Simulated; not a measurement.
# Levels of theory for the phonons of SrLiBr3 (built on the sites of a database entry of BaLiF3), part 2 of 3

Wanted: the same phonon run on SrLiBr3 (built on the sites of a database entry of BaLiF3) at several levels of theory.

DFT PBEsol, scalar-relativistic, plane waves, PAW (the session's first sound run).

So far, highest optical mode at the zone centre (no LO-TO term) (cm⁻¹): step 5 (phonons at this level, cutoff 420 eV, spin none) 327.

The structure was built from a prototype and need not be the compound's stable phase.

### Step 7. Phonons at this level, cutoff 420 eV, spin none (run 2)

Phonons at this level's own cell.

Contents of input.yaml:

```yaml
crystal:
  lattice:
    - [4.9384566345, 0.0, 0.0]
    - [0.0, 4.9384566345, 0.0]
    - [0.0, 0.0, 4.9384566345]
  atoms:
    - { symbol: Sr, position: [0.0, 0.0, 0.0] }
    - { symbol: Li, position: [0.5, 0.5, 0.5] }
    - { symbol: Br, position: [0.0, 0.5, 0.5] }
    - { symbol: Br, position: [0.5, 0.5, 0.0] }
    - { symbol: Br, position: [0.5, 0.0, 0.5] }
kpoints:
  mp_grid: { grid: [4, 4, 4] }
hamiltonian:
  xc: lda
scf:
  occupations: { method: fixed }
output:
  eigenvalues: true
phonons:
  method: dfpt
  dielectric: true
  rigid_motions: translations
  raman: true
```

Started as:

```
> dft run input.yaml --threads 8 --pin off --max-ram 14336MiB --backend cpu --events-out ev --progress --plain --runs-dir out
```

The job ended after 71 s (8 threads of Arm Neoverse V1, shared host; peak memory 2 GiB; 8.1 min of CPU time).

Without the LO-TO term. Patterns of degenerate modes are one choice out of their space. The modes at Γ (shares of kinetic energy by element, %) (negative means imaginary):

| mode | frequency (cm⁻¹) | symmetry | Sr % | Li % | Br % |
| --- | --- | --- | --- | --- | --- |
| 1 | -58.3 | T1u | 73 | 0 | 27 |
| 2 | -58.3 | T1u | 73 | 0 | 27 |
| 3 | -58.3 | T1u | 73 | 0 | 26 |
| 4 | 0.0 | acoustic | 26 | 2 | 72 |
| 5 | 0.0 | acoustic | 26 | 2 | 72 |
| 6 | 0.0 | acoustic | 26 | 2 | 72 |
| 7 | 29.7 | T2u | 0 | 0 | 100 |
| 8 | 29.7 | T2u | 0 | 0 | 100 |
| 9 | 29.7 | T2u | 0 | 0 | 100 |
| 10 | 121.0 | T1u | 1 | 9 | 90 |
| 11 | 121.0 | T1u | 1 | 9 | 90 |
| 12 | 121.0 | T1u | 1 | 9 | 90 |
| 13 | 346.1 | T1u | 0 | 89 | 11 |
| 14 | 346.1 | T1u | 0 | 89 | 11 |
| 15 | 346.1 | T1u | 0 | 89 | 11 |

The highest optical mode at the zone centre (no LO-TO term) is 346.1 cm⁻¹, +19.0 cm⁻¹ against the base run, at a volume -5.0 % from the base. Acoustic zeros apart, the lowest mode solved is imaginary, 58.3i cm⁻¹, so the energy falls along it.

The log warns of the k mesh: “the force constants stand on the 4×4×4 k-mesh, whose period is 12.16 times the interband length at k = (0.0000, 0.0000, 0.0000), direct gap 2.955 eV, under 14: take them and everything formed from them as unconverged”.

### Step 8. Relaxation at the next level, cutoff 420 eV, spin none (run 2)

PBE is the common GGA; it tends to give cells a little large. The cell is relaxed at this level first, starting from the base cell; the level goes from PBEsol, PAW to PBE, PAW.

This step: DFT PBE, scalar-relativistic, plane waves, PAW.

Contents of input.yaml:

```yaml
crystal:
  lattice:
    - [5.0242462622, 0.0, 0.0]
    - [0.0, 5.0242462622, 0.0]
    - [0.0, 0.0, 5.0242462622]
  atoms:
    - { symbol: Sr, position: [0.0, 0.0, 0.0] }
    - { symbol: Li, position: [0.5, 0.5, 0.5] }
    - { symbol: Br, position: [0.0, 0.5, 0.5] }
    - { symbol: Br, position: [0.5, 0.5, 0.0] }
    - { symbol: Br, position: [0.5, 0.0, 0.5] }
kpoints:
  mp_grid: { grid: [4, 4, 4] }
hamiltonian:
  xc: pbe
scf:
  occupations: { method: fixed }
output:
  forces: true
  stress: true
  eigenvalues: true
relax:
  adjacent_minimum: "off"
  f_tol: 0.001
  max_steps: 60
  cell: { stress_tol: 0.01 }
```

Elapsed: 1.9 s, on 8 threads; peak memory 0.48 GiB; 11 s of CPU time.

The steps of the relaxation:

| step | energy less that of the first step (eV) | largest force component (eV/Å) | pressure (GPa) | volume (Å³) |
| --- | --- | --- | --- | --- |
| 1 | 0.0000 | 0.0000 | 2.02 | 126.83 |
| 2 | -0.0483 | 0.0000 | 0.08 | 134.62 |
| 3 | -0.0484 | 0.0000 | 0.01 | 134.98 |
| 4* | -0.0488 | 0.0000 | 0.00 | 134.98 |

Relaxation steps marked * repeat the geometry before them on a plane-wave basis chosen anew for their cell, so energy and pressure can jump there.

The run keeps the 48 symmetry operations that it works with, so distortions that break them were not tested.

| conventional cell, symmetrised | before | after | change |
| --- | --- | --- | --- |
| a (Å) | 5.024 | 5.130 | +2.1 % |
| b (Å) | 5.024 | 5.130 | +2.1 % |
| c (Å) | 5.024 | 5.130 | +2.1 % |
| volume (Å³/atom) | 25.37 | 27.00 | +6.4 % |

Final coordinates:

```xyz
5
Lattice="5.1297 0.0000 0.0000 0.0000 5.1297 0.0000 0.0000 0.0000 5.1297" Properties=species:S:1:pos:R:3 pbc="T T T"
Sr    0.0000    0.0000    0.0000
Li    2.5648    2.5648    2.5648
Br    0.0000    2.5648    2.5648
Br    2.5648    2.5648    0.0000
Br    2.5648    0.0000    2.5648
```

The volume is 27.00 Å³/atom, +6.4 % against the base level.

The cell grew by 6.4 % in volume.

### Step 9. Phonons at this level, cutoff 420 eV, spin none (run 3)

Contents of input.yaml:

```yaml
crystal:
  lattice:
    - [5.1296949666, 0.0, 0.0]
    - [0.0, 5.1296949666, 0.0]
    - [0.0, 0.0, 5.1296949666]
  atoms:
    - { symbol: Sr, position: [0.0, 0.0, 0.0] }
    - { symbol: Li, position: [0.5, 0.5, 0.5] }
    - { symbol: Br, position: [0.0, 0.5, 0.5] }
    - { symbol: Br, position: [0.5, 0.5, 0.0] }
    - { symbol: Br, position: [0.5, 0.0, 0.5] }
kpoints:
  mp_grid: { grid: [4, 4, 4] }
hamiltonian:
  xc: pbe
scf:
  occupations: { method: fixed }
output:
  eigenvalues: true
phonons:
  method: dfpt
  dielectric: true
  rigid_motions: translations
  raman: true
```

Run time: 80 s. Hardware: 8 threads; peak memory 2.1 GiB.

Without the LO-TO term. Patterns of degenerate modes are one choice out of their space. The modes at Γ (shares of kinetic energy by element, %) (negative means imaginary):

| mode | frequency (cm⁻¹) | symmetry | Sr % | Li % | Br % |
| --- | --- | --- | --- | --- | --- |
| 1 | -66.0 | T1u | 73 | 0 | 27 |
| 2 | -66.0 | T1u | 73 | 0 | 27 |
| 3 | -66.0 | T1u | 73 | 0 | 27 |
| 4 | 0.0 | acoustic | 26 | 2 | 72 |
| 5 | 0.0 | acoustic | 26 | 2 | 72 |
| 6 | 0.0 | acoustic | 26 | 2 | 72 |
| 7 | 15.0 | T2u | 0 | 0 | 100 |
| 8 | 15.0 | T2u | 0 | 0 | 100 |
| 9 | 15.0 | T2u | 0 | 0 | 100 |
| 10 | 116.0 | T1u | 1 | 9 | 90 |
| 11 | 116.0 | T1u | 1 | 9 | 90 |
| 12 | 116.0 | T1u | 1 | 9 | 90 |
| 13 | 288.4 | T1u | 0 | 89 | 11 |
| 14 | 288.4 | T1u | 0 | 89 | 11 |
| 15 | 288.4 | T1u | 0 | 89 | 11 |

The highest optical mode at the zone centre (no LO-TO term) is 288.4 cm⁻¹, -38.8 cm⁻¹ against the base run, at a volume +6.4 % from the base. Acoustic zeros apart, the lowest mode solved is imaginary, 66.0i cm⁻¹, so the energy falls along it.

The log warns of the k mesh: “the force constants stand on the 4×4×4 k-mesh, whose period is 12.81 times the interband length at k = (0.0000, 0.0000, 0.0000), direct gap 3.005 eV, under 14: take them and everything formed from them as unconverged”.

### Step 10. Relaxation at the next level, cutoff 1006.82 eV, spin none

LDA is the simplest rung. It overbinds, so a smaller cell is to be expected. Norm-conserving potentials are used, which need a higher cutoff. The cell is relaxed at this level first, starting from the base cell; the level goes from PBEsol, PAW to LDA, NC, with a cutoff of 1007 eV. More than one thing changes, so a shift can't be laid on one alone.

This step: DFT LDA, scalar-relativistic, plane waves, norm-conserving pseudopotentials.

Contents of input.yaml:

```yaml
crystal:
  lattice:
    - [5.0242462622, 0.0, 0.0]
    - [0.0, 5.0242462622, 0.0]
    - [0.0, 0.0, 5.0242462622]
  atoms:
    - { symbol: Sr, position: [0.0, 0.0, 0.0] }
    - { symbol: Li, position: [0.5, 0.5, 0.5] }
    - { symbol: Br, position: [0.0, 0.5, 0.5] }
    - { symbol: Br, position: [0.5, 0.5, 0.0] }
    - { symbol: Br, position: [0.5, 0.0, 0.5] }
kpoints:
  mp_grid: { grid: [4, 4, 4] }
hamiltonian:
  xc: lda
  pseudopotentials: { kind: nc }
scf:
  occupations: { method: fixed }
output:
  forces: true
  stress: true
  eigenvalues: true
relax:
  adjacent_minimum: "off"
  f_tol: 0.001
  max_steps: 60
  cell: { stress_tol: 0.01 }
```

Run time: 3.2 s. Hardware: 8 threads; peak memory 0.83 GiB; 21 s of CPU time.

The steps of the relaxation:

| step | energy less that of the first step (eV) | largest force component (eV/Å) | pressure (GPa) | volume (Å³) |
| --- | --- | --- | --- | --- |
| 1 | 0.0000 | 0.0000 | -1.74 | 126.83 |
| 2 | -0.0370 | 0.0000 | -0.01 | 120.37 |
| 3* | -0.0369 | 0.0000 | -0.01 | 120.37 |

Relaxation steps marked * repeat the geometry before them on a plane-wave basis chosen anew for their cell, so energy and pressure can jump there.

The run keeps the 48 symmetry operations that it works with, so distortions that break them were not tested.

| conventional cell, symmetrised | before | after | change |
| --- | --- | --- | --- |
| a (Å) | 5.024 | 4.938 | -1.7 % |
| b (Å) | 5.024 | 4.938 | -1.7 % |
| c (Å) | 5.024 | 4.938 | -1.7 % |
| volume (Å³/atom) | 25.37 | 24.07 | -5.1 % |

The relaxed structure:

```xyz
5
Lattice="4.9375 0.0000 0.0000 0.0000 4.9375 0.0000 0.0000 0.0000 4.9375" Properties=species:S:1:pos:R:3 pbc="T T T"
Sr    0.0000    0.0000    0.0000
Li    2.4688    2.4688    2.4688
Br    0.0000    2.4688    2.4688
Br    2.4688    2.4688    0.0000
Br    2.4688    0.0000    2.4688
```

The volume is 24.07 Å³/atom, -5.1 % against the base level.

The cell shrank by 5.1 % in volume.

### Step 11. Phonons at this level, cutoff 1006.82 eV, spin none

input.yaml, the sections that differ from step 10:

```yaml
crystal:
  lattice:
    - [4.937519199, 0.0, 0.0]
    - [0.0, 4.937519199, 0.0]
    - [0.0, 0.0, 4.937519199]
  atoms:
    - { symbol: Sr, position: [0.0, 0.0, 0.0] }
    - { symbol: Li, position: [0.5, 0.5, 0.5] }
    - { symbol: Br, position: [0.0, 0.5, 0.5] }
    - { symbol: Br, position: [0.5, 0.5, 0.0] }
    - { symbol: Br, position: [0.5, 0.0, 0.5] }
output:
  eigenvalues: true
phonons:
  method: dfpt
  dielectric: true
  rigid_motions: translations
  raman: true
# kpoints, hamiltonian, scf: as in step 10
# relax: removed
```

Wall time 2.9 min (8 threads); peak memory 3.3 GiB.

Without the LO-TO term. Patterns of degenerate modes are one choice out of their space. The modes at Γ (shares of kinetic energy by element, %) (negative means imaginary):

| mode | frequency (cm⁻¹) | symmetry | Sr % | Li % | Br % |
| --- | --- | --- | --- | --- | --- |
| 1 | -58.4 | T1u | 73 | 0 | 27 |
| 2 | -58.4 | T1u | 73 | 0 | 27 |
| 3 | -58.4 | T1u | 73 | 0 | 27 |
| 4 | 0.0 | acoustic | 26 | 2 | 72 |
| 5 | 0.0 | acoustic | 26 | 2 | 72 |
| 6 | 0.0 | acoustic | 26 | 2 | 72 |
| 7 | 29.7 | T2u | 0 | 0 | 100 |
| 8 | 29.7 | T2u | 0 | 0 | 100 |
| 9 | 29.7 | T2u | 0 | 0 | 100 |
| 10 | 121.0 | T1u | 1 | 9 | 90 |
| 11 | 121.0 | T1u | 1 | 9 | 90 |
| 12 | 121.0 | T1u | 1 | 9 | 90 |
| 13 | 346.5 | T1u | 0 | 89 | 11 |
| 14 | 346.5 | T1u | 0 | 89 | 11 |
| 15 | 346.5 | T1u | 0 | 89 | 11 |

The highest optical mode at the zone centre (no LO-TO term) is 346.5 cm⁻¹, +19.3 cm⁻¹ against the base run, at a volume -5.1 % from the base. Acoustic zeros apart, the lowest mode solved is imaginary, 58.4i cm⁻¹, so the energy falls along it.

The log warns of the k mesh: “the force constants stand on the 4×4×4 k-mesh, whose period is 12.19 times the interband length at k = (0.0000, 0.0000, 0.0000), direct gap 2.957 eV, under 14: take them and everything formed from them as unconverged”.

### Step 12. Relaxation at the next level, cutoff 420 eV, spin spin-orbit

PBE is the common GGA; it tends to give cells a little large. Spin-orbit coupling is switched on, since it can soften modes where heavy elements set the states near the gap or the Fermi level. The cell is relaxed at this level first, starting from the base cell; the level goes from PBEsol, PAW to PBE+SOC, PAW. More than one thing changes, so a shift can't be laid on one alone.

This step: DFT PBE, spin-orbit coupling, plane waves, PAW.

Contents of input.yaml:

```yaml
crystal:
  lattice:
    - [5.0242462622, 0.0, 0.0]
    - [0.0, 5.0242462622, 0.0]
    - [0.0, 0.0, 5.0242462622]
  atoms:
    - { symbol: Sr, position: [0.0, 0.0, 0.0] }
    - { symbol: Li, position: [0.5, 0.5, 0.5] }
    - { symbol: Br, position: [0.0, 0.5, 0.5] }
    - { symbol: Br, position: [0.5, 0.5, 0.0] }
    - { symbol: Br, position: [0.5, 0.0, 0.5] }
kpoints:
  mp_grid: { grid: [4, 4, 4] }
hamiltonian:
  xc: pbe
  pseudopotentials: { kind: paw_fr }
scf:
  occupations: { method: fixed }
output:
  forces: true
  stress: true
  eigenvalues: true
magnetization:
  noncollinear: true
  spin_orbit: true
relax:
  adjacent_minimum: "off"
  f_tol: 0.001
  max_steps: 60
  cell: { stress_tol: 0.01 }
```

Run time: 8.4 s. Hardware: 8 threads; peak memory 1.1 GiB; 60 s of CPU time.

The steps of the relaxation:

| step | energy less that of the first step (eV) | largest force component (eV/Å) | pressure (GPa) | volume (Å³) |
| --- | --- | --- | --- | --- |
| 1 | 0.0000 | 0.0000 | 2.03 | 126.83 |
| 2 | -0.0488 | 0.0000 | 0.09 | 134.66 |
| 3 | -0.0489 | 0.0000 | 0.01 | 135.02 |
| 4* | -0.0493 | 0.0000 | 0.00 | 135.02 |

Relaxation steps marked * repeat the geometry before them on a plane-wave basis chosen anew for their cell, so energy and pressure can jump there.

The run keeps the 48 symmetry operations that it works with, so distortions that break them were not tested.

| conventional cell, symmetrised | before | after | change |
| --- | --- | --- | --- |
| a (Å) | 5.024 | 5.130 | +2.1 % |
| b (Å) | 5.024 | 5.130 | +2.1 % |
| c (Å) | 5.024 | 5.130 | +2.1 % |
| volume (Å³/atom) | 25.37 | 27.00 | +6.5 % |

Final coordinates:

```xyz
5
Lattice="5.1302 0.0000 0.0000 0.0000 5.1302 0.0000 0.0000 0.0000 5.1302" Properties=species:S:1:pos:R:3 pbc="T T T"
Sr    0.0000    0.0000    0.0000
Li    2.5651    2.5651    2.5651
Br    0.0000    2.5651    2.5651
Br    2.5651    2.5651    0.0000
Br    2.5651    0.0000    2.5651
```

The volume is 27.00 Å³/atom, +6.5 % against the base level.

The cell grew by 6.5 % in volume.

### Step 13. Phonons at this level, cutoff 420 eV, spin spin-orbit

input.yaml, the sections that differ from step 12:

```yaml
crystal:
  lattice:
    - [5.1302328412, 0.0, 0.0]
    - [0.0, 5.1302328412, 0.0]
    - [0.0, 0.0, 5.1302328412]
  atoms:
    - { symbol: Sr, position: [0.0, 0.0, 0.0] }
    - { symbol: Li, position: [0.5, 0.5, 0.5] }
    - { symbol: Br, position: [0.0, 0.5, 0.5] }
    - { symbol: Br, position: [0.5, 0.5, 0.0] }
    - { symbol: Br, position: [0.5, 0.0, 0.5] }
output:
  eigenvalues: true
phonons:
  method: dfpt
  dielectric: true
  rigid_motions: translations
# kpoints, hamiltonian, scf, magnetization: as in step 12
# relax: removed
```

It took 71 s on 8 threads; peak memory 1.9 GiB.

The highest optical mode at the zone centre (no LO-TO term) is 288.2 cm⁻¹, -39.0 cm⁻¹ against the base run, at a volume +6.5 % from the base. Acoustic zeros apart, the lowest mode solved is imaginary, 65.9i cm⁻¹, so the energy falls along it.

The log warns of the k mesh: “the force constants stand on the 4×4×4 k-mesh, whose period is 12.75 times the interband length at k = (0.0000, 0.0000, 0.0000), direct gap 2.836 eV, under 14: take them and everything formed from them as unconverged”.

(Continued in part 3 of 3.)

[Logs are printed without paths, hosts, clocks, repeated set-up lines and the standing remarks that a program may print on its own settings, such as how far it seeks lower states.]

[Hosts, paths, dates, database ids (printed as entryN), source tags and the programs' standing remarks are cut or masked in the printed files.]
